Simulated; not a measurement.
# The valence band of HCSO3F3 as photoemission sees it

Wanted: projected DOS of HCSO3F3, weighted into photoemission and X-ray emission spectra, at several levels of theory.

Program: an electronic-structure code. Level of theory: DFT, PBE, plane-wave PAW, default files, scalar-relativistic, in the first sound run; inputs show where later runs differ. Results are calculated unless marked as measured.

### 1. Set-up

It takes space group P2_1/c (No. 14, monoclinic). Conventional cell: a = 4.947 Å, b = 11.260 Å, c = 9.089 Å, α = 90.00°, β = 113.29°, γ = 90.00°. Nearest to S lie 3 O at 1.41 to 1.53 Å and 1 C at 1.83 Å. Nearest to F lie 1 C at 1.31 Å. F has 1 C at 1.31 Å nearest. Nearest to F lie 1 C at 1.32 Å. Nearest to O lie 1 S at 1.41 Å. Nearest to O lie 1 S at 1.43 Å. Farther neighbours and most contacts between anions are not listed.

### 2. Self-consistent run, DOS and bands

First the ground state, then the DOS by atom and shell, which the cross sections turn into spectra. The DOS is taken on a denser mesh than the density.

input.yaml reads:

```yaml
crystal:
  lattice:
    - [4.947, 0.0, 0.0]
    - [0.0, 11.26, 0.0]
    - [-3.5934277785, 0.0, 8.347975278]
  atoms:
    - { symbol: S, position: [0.20219, 0.20125, 0.76377] }
    - { symbol: S, position: [0.79781, 0.70125, 0.73623] }
    - { symbol: S, position: [0.79781, 0.79875, 0.23623] }
    - { symbol: S, position: [0.20219, 0.29875, 0.26377] }
    - { symbol: F, position: [0.135, 0.9728, 0.7266] }
    - { symbol: F, position: [0.865, 0.4728, 0.7734] }
    - { symbol: F, position: [0.865, 0.0272, 0.2734] }
    - { symbol: F, position: [0.135, 0.5272, 0.2266] }
    - { symbol: F, position: [0.3942, 0.052, 0.611] }
    - { symbol: F, position: [0.6058, 0.552, 0.889] }
    - { symbol: F, position: [0.6058, 0.948, 0.389] }
    - { symbol: F, position: [0.3942, 0.448, 0.111] }
    - { symbol: F, position: [0.5768, 0.0293, 0.8658] }
    - { symbol: F, position: [0.4232, 0.5293, 0.6342] }
    - { symbol: F, position: [0.4232, 0.9707, 0.1342] }
    - { symbol: F, position: [0.5768, 0.4707, 0.3658] }
    - { symbol: O, position: [0.4279, 0.2834, 0.7792] }
    - { symbol: O, position: [0.5721, 0.7834, 0.7208] }
    - { symbol: O, position: [0.5721, 0.7166, 0.2208] }
    - { symbol: O, position: [0.4279, 0.2166, 0.2792] }
    - { symbol: O, position: [0.0922, 0.1878, 0.8862] }
    - { symbol: O, position: [0.9078, 0.6878, 0.6138] }
    - { symbol: O, position: [0.9078, 0.8122, 0.1138] }
    - { symbol: O, position: [0.0922, 0.3122, 0.3862] }
    - { symbol: O, position: [0.9349, 0.2149, 0.6046] }
    - { symbol: O, position: [0.0651, 0.7149, 0.8954] }
    - { symbol: O, position: [0.0651, 0.7851, 0.3954] }
    - { symbol: O, position: [0.9349, 0.2851, 0.1046] }
    - { symbol: C, position: [0.3351, 0.0534, 0.7397] }
    - { symbol: C, position: [0.6649, 0.5534, 0.7603] }
    - { symbol: C, position: [0.6649, 0.9466, 0.2603] }
    - { symbol: C, position: [0.3351, 0.4466, 0.2397] }
    - { symbol: H, position: [0.972, 0.26, 0.521] }
    - { symbol: H, position: [0.028, 0.76, 0.979] }
    - { symbol: H, position: [0.028, 0.74, 0.479] }
    - { symbol: H, position: [0.972, 0.24, 0.021] }
kpoints:
  mp_grid: { grid: [4, 2, 4] }
  band_path:
    path:
      - [0.0, 0.0, 0.0]
      - [0.0, 0.5, 0.0]
      - [0.0, 0.5, 0.5]
      - [0.0, 0.0, 0.5]
      - [0.0, 0.0, 0.0]
      - [-0.5, 0.0, 0.5]
      - [-0.5, 0.5, 0.5]
      - [0.0, 0.5, 0.0]
      - [-0.5, 0.5, 0.0]
      - [-0.5, 0.0, 0.0]
    npoints: 6
scf:
  occupations: { method: fermi_dirac, width: 0.02 }
  n_extra_bands: 40
hamiltonian:
  xc: pbe
  pseudopotentials: { kind: paw }
output:
  forces: true
  stress: true
  dos:
    projected:
      site_lists:
        S: [0, 1, 2, 3]
        F: [4, 5, 6, 7, 8, 9, 10, 11, 12, 13, 14, 15]
        O: [16, 17, 18, 19, 20, 21, 22, 23, 24, 25, 26, 27]
        C: [28, 29, 30, 31]
        H: [32, 33, 34, 35]
    de: 0.05
    e_range: [-28, 12]
    nscf_kmesh: { grid: [8, 4, 4] }
  fatbands: true
```

On the command line:

```
dft run input.yaml --threads 4 --pin off --max-ram 8192MiB --backend cpu --events-out ev --progress --plain --runs-dir out
```

Numbers of over 12 decimals in the logs are rounded to 6 here.

The program printed:

```text
scf.n_extra_bands = 40 over 100 filled bands (N_el = 200.0): the run solves 140 bands
Engine: dft, aarch64-unknown-linux-gnu
Pseudopotentials: kind: paw
Pseudopotential: S, paw, valence charge 6, recommended cutoff 420 eV (normal), S.paw
Pseudopotential: F, paw, valence charge 7, recommended cutoff 420 eV (normal), F.paw
Pseudopotential: O, paw, valence charge 6, recommended cutoff 420 eV (normal), O.paw
Pseudopotential: C, paw, valence charge 4, recommended cutoff 420 eV (normal), C.paw
Pseudopotential: H, paw, valence charge 1, recommended cutoff 420 eV (normal), H.paw
Functional definition: PBE
  parameter kappa = 0.804
  parameter beta = 0.066725
  exchange = pbe_x(kappa = kappa, mu = beta*pi^2/3)
  correlation = pbe_c(beta = beta)
Crystal: 36 atoms, lattice volume = 465.009 Å³
Basis set: ecut = 420 eV, 9077 PW (Γ), exchange–correlation on 72×160×128 points (8 copies of the dense FFT grid, shifted against one another)
Bands: 140, of which v1, the nominal top of the filled ones, is band 100 counted from 1 (99 counted from 0)
Symmetry: 4 space group operations
Space group: P21/c (ITA 14), of the structure as read, at distance tolerance 7.7e-5 Å
k-points: 20 of 32
Non-local potential: S, projectors of the file, l = 0: 2, l = 1: 2, l = 2: 2
Non-local potential: F, projectors of the file, l = 0: 2, l = 1: 2, l = 2: 1
Non-local potential: O, projectors of the file, l = 0: 2, l = 1: 2, l = 2: 1
Non-local potential: C, projectors of the file, l = 0: 2, l = 1: 2, l = 2: 1
Non-local potential: H, projectors of the file, l = 0: 2, l = 1: 1
PAW form: soft (Blöchl's): semilocal exchange-correlation on the pseudo side does not see the compensation charge
PAW one-centre angular grid: S, 110 points (default); XC on 64 Gauss nodes
PAW one-centre angular grid: F, 110 points (default); XC on 64 Gauss nodes
PAW one-centre angular grid: O, 110 points (default); XC on 64 Gauss nodes
PAW one-centre angular grid: C, 110 points (default); XC on 64 Gauss nodes
PAW one-centre angular grid: H, 110 points (default); XC on 64 Gauss nodes
Initial density: superposition of atomic densities (neutral atoms: chi_scale 0, normalization atom), corrected by the library's trained network
Initial wavefunctions: pseudopotential atomic-orbital guess
Functional: x = pbe(κ = 0.804, μ = 0.219515), c = pbe(β = 0.066725)
SCF iter   1: F=—  HF=-21168.529121 eV  |F-HF|=—  |Δ(HF+E_count)|=         —  Δρ=5.43e-3  dr2=9.29e-2  ethr=1.77e-3  ⟨swp⟩=6.5  Hψ=12526  notcnv=0  defer=269
preconditioner: auto → Resta (q_TF=auto, 2.370 Å⁻¹)  ε∞=2.6  [insulator: Δε(μ)=7.300 eV  Ē_g=19.031 eV  σ=0.020 eV  W_gap=1.00  n_scr=104 (ndim 8)  ℏωp=24.4 eV  f_vac=0.260  D(μ)=0.00/eV (n_scr^D=0)  ε∞_Penn≈2.6]
SCF iter   2: F=—  HF=-21168.487819 eV  |F-HF|=—  |Δ(HF+E_count)|=   4.13e-2  Δρ=2.45e-3  dr2=1.77e-2  ethr=4.65e-5  ⟨swp⟩=2.0  Hψ=5322  notcnv=0  defer=698
SCF iter   3: F=—  HF=-21168.496425 eV  |F-HF|=—  |Δ(HF+E_count)|=   8.61e-3  Δρ=1.02e-3  dr2=3.24e-3  ethr=8.85e-6  ⟨swp⟩=2.0  Hψ=3644  notcnv=0  defer=698
SCF iter   4: F=—  HF=-21168.497885 eV  |F-HF|=—  |Δ(HF+E_count)|=   1.46e-3  Δρ=2.60e-4  dr2=2.58e-4  ethr=1.62e-6  ⟨swp⟩=2.0  Hψ=3560  notcnv=0  defer=698
SCF iter   5: F=—  HF=-21168.497958 eV  |F-HF|=—  |Δ(HF+E_count)|=   7.32e-5  Δρ=1.38e-4  dr2=7.94e-5  ethr=1.29e-7  ⟨swp⟩=2.0  Hψ=3855  notcnv=0  defer=698
SCF iter   6: F=—  HF=-21168.498042 eV  |F-HF|=—  |Δ(HF+E_count)|=   8.41e-5  Δρ=5.29e-5  dr2=1.14e-5  ethr=3.97e-8  ⟨swp⟩=2.0  Hψ=3868  notcnv=0  defer=698
SCF iter   7: F=—  HF=-21168.498042 eV  |F-HF|=—  |Δ(HF+E_count)|=   1.65e-7  Δρ=1.55e-5  dr2=1.01e-6  ethr=5.70e-9  ⟨swp⟩=2.0  Hψ=3702  notcnv=0  defer=698
SCF iter   8: F=—  HF=-21168.498043 eV  |F-HF|=—  |Δ(HF+E_count)|=   4.40e-7  Δρ=7.84e-6  dr2=2.17e-7  ethr=5.04e-10  ⟨swp⟩=2.0  Hψ=3851  notcnv=0  defer=698
SCF iter   9: F=-21168.498043 eV  HF=-21168.498043 eV  |F-HF|=9.49e-9  |Δ(HF+E_count)|=  9.42e-10  Δρ=1.81e-6  dr2=1.28e-8  ethr=5.00e-11  ⟨swp⟩=11.9  Hψ=14850  notcnv=0
SCF 1 converged in 9 iterations: F = -21168.498043 eV  dr2 = 1.28e-8
  greatest PAW one-centre occupation: 0.935 electrons in one spin orbital (limit 2), on the F atom at site 11 (counted from 0), in its partial waves of l = 0
NSCF: frozen V_eff on 55 k-points
NSCF: frozen V_eff on 54 k-points
SCF converged after 9 iterations
Free energy (F): -21168.498043 eV
Harris-Foulkes:  -21168.498043 eV  (|F-HF|=9.49e-9)
Internal energy: -21168.498043 eV  (E = F + TS)
E sigma→0 (E₀):  -21168.498043 eV
Fermi energy:    3.265180 eV
--- Per-component energies (eV) ---
  E_band       = -1792.669883
  E_kinetic    = 5481.421699
  E_local      = -17680.874354  (includes V_loc(G=0)·N_el)
  E_nonlocal   = 1675.871474
  E_hartree    = 6497.488462
  E_xc         = -2451.430061
  E_vxc        = -2982.096996  (∫ρ·V_xc dr)
  E_paw        = -7112.129240  (= ΣΔE_a)
  E_vpaw       = -1282.021672  (= ΣTr[D̂ρ^β])
  E_aug_tail   = 0.049731  (compensation charges beyond the density's cutoff)
  E_ewald      = -7578.895753
  E_smearing   = -0.000000  (= −TS)
  E_closure    = -0.000000  (closes the sum)
  Σ components = -21168.498043   (vs F -21168.498043, Δ=0.00e0)
--- Forces (eV/Å), atoms counted from 1 ---
  atom   1  S     -0.11599119    -0.26698281    -0.07602681
  atom   2  S      0.11599119    -0.26698281     0.07602681
  atom   3  S      0.11599119     0.26698281     0.07602681
  atom   4  S     -0.11599119     0.26698281    -0.07602681
  atom   5  F     -1.06632198    -0.84287360    -0.14113903
  atom   6  F      1.06632198    -0.84287360     0.14113903
  atom   7  F      1.06632198     0.84287360     0.14113903
  atom   8  F     -1.06632198     0.84287360    -0.14113903
  atom   9  F      0.68463832     0.09033585    -1.11437218
  atom  10  F     -0.68463832     0.09033585     1.11437218
  atom  11  F     -0.68463832    -0.09033585     1.11437218
  atom  12  F      0.68463832    -0.09033585    -1.11437218
  atom  13  F      0.64483661    -0.08771489     1.06003620
  atom  14  F     -0.64483661    -0.08771489    -1.06003620
  atom  15  F     -0.64483661     0.08771489    -1.06003620
  atom  16  F      0.64483661     0.08771489     1.06003620
  atom  17  O      1.15835601     1.04344203     0.19255693
  atom  18  O     -1.15835601     1.04344203    -0.19255693
  atom  19  O     -1.15835601    -1.04344203    -0.19255693
  atom  20  O      1.15835601    -1.04344203     0.19255693
  atom  21  O     -0.79919630    -0.24716391     0.86860448
  atom  22  O      0.79919630    -0.24716391    -0.86860448
  atom  23  O      0.79919630     0.24716391    -0.86860448
  atom  24  O     -0.79919630     0.24716391     0.86860448
  atom  25  O     -1.07782821    -0.10276444    -0.47855202
  atom  26  O      1.07782821    -0.10276444     0.47855202
  atom  27  O      1.07782821     0.10276444     0.47855202
  atom  28  O     -1.07782821     0.10276444    -0.47855202
  atom  29  C      0.00885510     0.15943921     0.08518587
  atom  30  C     -0.00885510     0.15943921    -0.08518587
  atom  31  C     -0.00885510    -0.15943921    -0.08518587
  atom  32  C      0.00885510    -0.15943921     0.08518587
  atom  33  H      0.54898504     0.06102440    -0.38576588
  atom  34  H     -0.54898504     0.06102440     0.38576588
  atom  35  H     -0.54898504    -0.06102440     0.38576588
  atom  36  H      0.54898504    -0.06102440    -0.38576588
  max |Σ_I F_I| component: 3.33e-16 eV/Å
--- Stress (GPa, compression-positive) ---
        7.804103       0.000000      -0.226004
        0.000000       5.345139      -0.000000
       -0.226003      -0.000000       7.570698
  P = ⅓ Tr σ = 6.9066 GPa (69.066 kbar)
--- Band table (eV; the first three rows and the last of 20) ---
  k-point 0: bands = [... 96 lower, -0.5839, -0.5683, -0.4856, -0.3813, 6.8988, 7.1395, 7.2969, 7.3942, ... 36 higher]
  k-point 1: bands = [... 96 lower, -0.6041, -0.5989, -0.5129, -0.4152, 7.0095, 7.2295, 7.2902, 7.3782, ... 36 higher]
  k-point 2: bands = [... 96 lower, -0.6361, -0.6361, -0.4929, -0.4929, 7.2099, 7.2099, 7.3447, 7.3447, ... 36 higher]
  k-point 19: bands = [... 96 lower, -0.5279, -0.5279, -0.5160, -0.5160, 7.5111, 7.5111, 7.5965, 7.5965, ... 36 higher]
```

Elapsed: 5.6 min, on 4 threads of Arm Neoverse N1, shared host; peak memory 2.6 GiB.

Reading the cycles: dr2 is the Hartree energy of the density residual (eV), the measure of convergence; HF is the Harris–Foulkes estimate of the energy, which meets the free energy F at convergence.

Numbers from this step:

* free energy: -21168.4980 eV
* Fermi energy: 3.265 eV
* symmetry operations: 4
* pressure: 6.907 GPa
* gap on the k-mesh: 7.280 eV
* zero of energy: valence-band maximum
* share of occupied states in no projected shell: 0.0144 of the occupied states in the window
* gap on the path: 7.28 eV
* least direct gap on the path: 7.28 eV
* valence top on path: 0 eV

Electronic bands along the path, in eV, zero at the valence-band maximum; v1 is the highest filled band, c1 the lowest empty one:

```
  point     v4     v3     v2     v1
      Γ  -0.20  -0.19  -0.10   0.00
halfway  -0.20  -0.17  -0.14  -0.04
      Z  -0.18  -0.18  -0.11  -0.11
halfway  -0.22  -0.22  -0.14  -0.14
      D  -0.24  -0.24  -0.21  -0.21
halfway  -0.25  -0.25  -0.15  -0.15
      B  -0.26  -0.26  -0.11  -0.11
halfway  -0.22  -0.22  -0.13  -0.03
      Γ  -0.20  -0.19  -0.10   0.00
halfway  -0.21  -0.19  -0.17  -0.04
      A  -0.15  -0.15  -0.13  -0.13
halfway  -0.15  -0.15  -0.13  -0.13
      E  -0.15  -0.15  -0.14  -0.14
halfway  -0.21  -0.21  -0.11  -0.11
      Z  -0.18  -0.18  -0.11  -0.11
halfway  -0.18  -0.18  -0.15  -0.15
     C2  -0.19  -0.19  -0.07  -0.07
halfway  -0.21  -0.16  -0.07  -0.07
     Y2  -0.22  -0.14  -0.07  -0.07
```

Of the projections kept (S p, F s, F p, O s, O p, C s, C p, not projected), the largest for each band there; the rest of the weight can lie on other orbitals:

```csv
point,v4,v3,v2,v1
Γ,O p 0.86,O p 0.90,O p 0.63,O p 0.66
Z,O p 0.82,O p 0.82,O p 0.76,O p 0.76
D,O p 0.83,O p 0.83,O p 0.73,O p 0.73
B,O p 0.94,O p 0.94,O p 0.58,O p 0.58
Γ,O p 0.86,O p 0.90,O p 0.63,O p 0.66
A,O p 0.90,O p 0.90,O p 0.86,O p 0.86
```

The DOS has structure finer than the step of the table below, so its rows give means over 2 eV, whole bins alone (the curve runs from -24.3 to 12.4 eV). Peaks (eV: height): total -23.7: 119, -18.5: 79.9, -7.4: 72.7, -3.0: 65.5; F 2p -7.4: 49.2, -3.9: 47.6, -3.0: 54.8, -2.1: 31.3; O 2p -1.9: 35.1, -1.2: 44.2, -0.9: 42.4, -0.1: 34.8; S 3p -18.5: 21.0, -8.0: 9.66, 8.2: 5.85, 9.0: 8.25; C 2p -23.7: 20.2, -8.0: 9.86, -7.4: 12.1, 11.9: 7.08.

The DOS by E, zero at the valence-band maximum; means over each step; 7 of 10 lines; values in states/eV/cell:

| E (eV) | total | F 2p | O 2p | S 3p | C 2p | O 2s | F 2s |
| --- | --- | --- | --- | --- | --- | --- | --- |
| -22 | 4.00 | 0.00207 | 0.472 | 0.0542 | 0.0833 | 1.93 | 0.0286 |
| -20 | 2.63 | 2.9e-4 | 0.112 | 0.433 | 0.00202 | 1.81 | 0.00295 |
| -18 | 5.37 | 7.3e-4 | 0.288 | 1.28 | 0.00235 | 3.62 | 0.00606 |
| -16 | 0 | 0 | 0 | 0 | 0 | 0 | 0 |
| -14 | 0 | 0 | 0 | 0 | 0 | 0 | 0 |
| -12 | 4.00 | 0.810 | 0.320 | 0.568 | 0.410 | 0.442 | 0.475 |
| -10 | 3.91 | 1.28 | 0.974 | 0.162 | 0.135 | 0.298 | 0.399 |
| -8 | 12.1 | 6.61 | 1.21 | 0.750 | 2.06 | 0.0704 | 0.904 |
| -6 | 4.68 | 0.342 | 2.50 | 0.422 | 0.0665 | 1.03 | 0.00273 |
| -4 | 20.3 | 12.4 | 5.29 | 1.26 | 0.0818 | 0.929 | 0.00972 |
| -2 | 19.5 | 9.25 | 9.36 | 0.191 | 0.0628 | 0.201 | 0.00352 |
| 0 | 11.5 | 1.10 | 9.16 | 0.105 | 0.406 | 0.0447 | 0.00283 |
| 2 | 0 | 0 | 0 | 0 | 0 | 0 | 0 |
| 4 | 0 | 0 | 0 | 0 | 0 | 0 | 0 |
| 6 | 0 | 0 | 0 | 0 | 0 | 0 | 0 |
| 8 | 14.2 | 0.905 | 2.53 | 3.25 | 2.02 | 0.725 | 0.230 |
| 10 | 6.85 | 0.303 | 0.881 | 0.837 | 0.820 | 0.126 | 0.108 |

Simulated valence spectra by photon energy, shown to 13 eV, since a deeper line would dwarf them at some energies; the 100 % can be that line's tail at the edge; this run's widths, added to any smearing of the DOS itself: Gaussian 0.15 eV, Lorentzian 0.2 eV plus 0.05 an eV of depth. Intensity against binding energy, zero at the valence-band maximum; values in % of the maximum within 13 eV:

```csv
binding energy (eV),21.2 eV,100 eV,600 eV,1486.7 eV,5950 eV
-1,2.78,2.01,1.98,2.23,1.85
0,47.3,29.4,24.1,23.4,15.0
1,79.5,49.4,38.9,35.5,18.6
2,71.7,56.5,48.2,43.6,20.5
3,94.8,93.7,89.1,86.0,48.5
4,85.4,85.8,86.0,86.4,52.2
5,28.8,23.5,36.5,53.7,59.2
6,19.9,16.8,29.6,47.8,60.7
7,21.2,19.7,27.6,38.5,41.9
8,37.9,28.9,39.1,52.1,51.2
9,15.6,14.6,26.6,43.7,57.8
10,5.39,6.21,12.5,21.2,28.5
11,-,11.0,29.3,53.3,74.6
12,-,3.51,9.22,16.7,23.4
```

Maxima picked by a test of local sharpness, so broad peaks and shoulders can be missing; peaks within 0.45 eV of a curve's cut are left out. Valence peaks, by row, the first 40 of 65 rows:

```
photon energy (eV)  binding energy (eV)  height (% of the maximum within 13 eV)  main shell  its share (%)
              21.2                9.251                                   18.43        F 2p          42.01
              21.2                7.451                                   53.79        F 2p          65.93
              21.2                5.551                                   23.01        O 2p          72.03
              21.2                4.701                                      33        O 2p          66.71
              21.2                3.851                                     100        F 2p          72.24
              21.2                2.951                                   98.82        F 2p          70.82
              21.2                1.951                                   74.11        O 2p          70.77
              21.2                1.201                                   80.26        O 2p          89.33
              21.2               0.9006                                   82.97        O 2p          91.07
              21.2               0.2006                                   91.13        O 2p          86.35
               100                23.65                                   15.91        F 2s          84.02
               100                 22.2                                   9.502        O 2s          45.36
               100                18.75                                   13.96        O 2s          77.42
               100                 11.2                                   13.09        F 2p          38.77
               100                9.251                                   17.66        F 2p           51.1
               100                7.451                                   50.15        F 2p          80.93
               100                5.551                                   19.19        O 2p          49.97
               100                3.851                                     100        F 2p          82.61
               100                2.951                                   97.86        F 2p          81.77
               100                2.201                                    62.5        F 2p           80.3
               100                1.201                                   50.51        O 2p          82.07
               100               0.9006                                   51.29        O 2p          85.17
               100               0.2006                                   56.36        O 2p          80.72
               600                 23.7                                   92.26        F 2s          93.34
               600                22.25                                   46.85        O 2s          43.38
               600                18.75                                   61.76        O 2s          84.68
               600                 11.2                                   35.42        F 2s           32.7
               600                9.301                                   33.29        F 2s          32.63
               600                7.451                                   68.65        F 2p          53.64
               600                5.601                                   33.38        O 2s          49.45
               600                4.751                                   40.22        O 2s          42.11
               600                3.851                                     100        F 2p          74.94
               600                2.951                                   92.62        F 2p          78.38
               600                2.201                                   56.36        F 2p          80.78
               600                1.201                                   40.37        O 2p          72.68
               600               0.9506                                   40.12        O 2p          76.78
               600               0.2506                                   46.16        O 2p             68
              1487                 23.7                                   193.6        F 2s          93.75
              1487                22.25                                   101.3        O 2s          39.25
              1487                18.75                                   117.7        O 2s          86.91
```

(Part 1 of 3 ends here.)

[Logs are printed without paths, hosts, clocks, repeated set-up lines and the standing remarks that a program may print on its own settings, such as how far it seeks lower states.]

[Hosts, paths, dates, database ids (printed as entryN), source tags and the programs' standing remarks are cut or masked in the printed files.]

[Maps of the electrostatic potential energy from the program leave out the sawtooth potential of an applied field or a dipole correction, so their vacuum need not be flat; work functions include it.]

[Peak lists hold at most the 14 tallest peaks of each spectrum; further lines can be left out.]
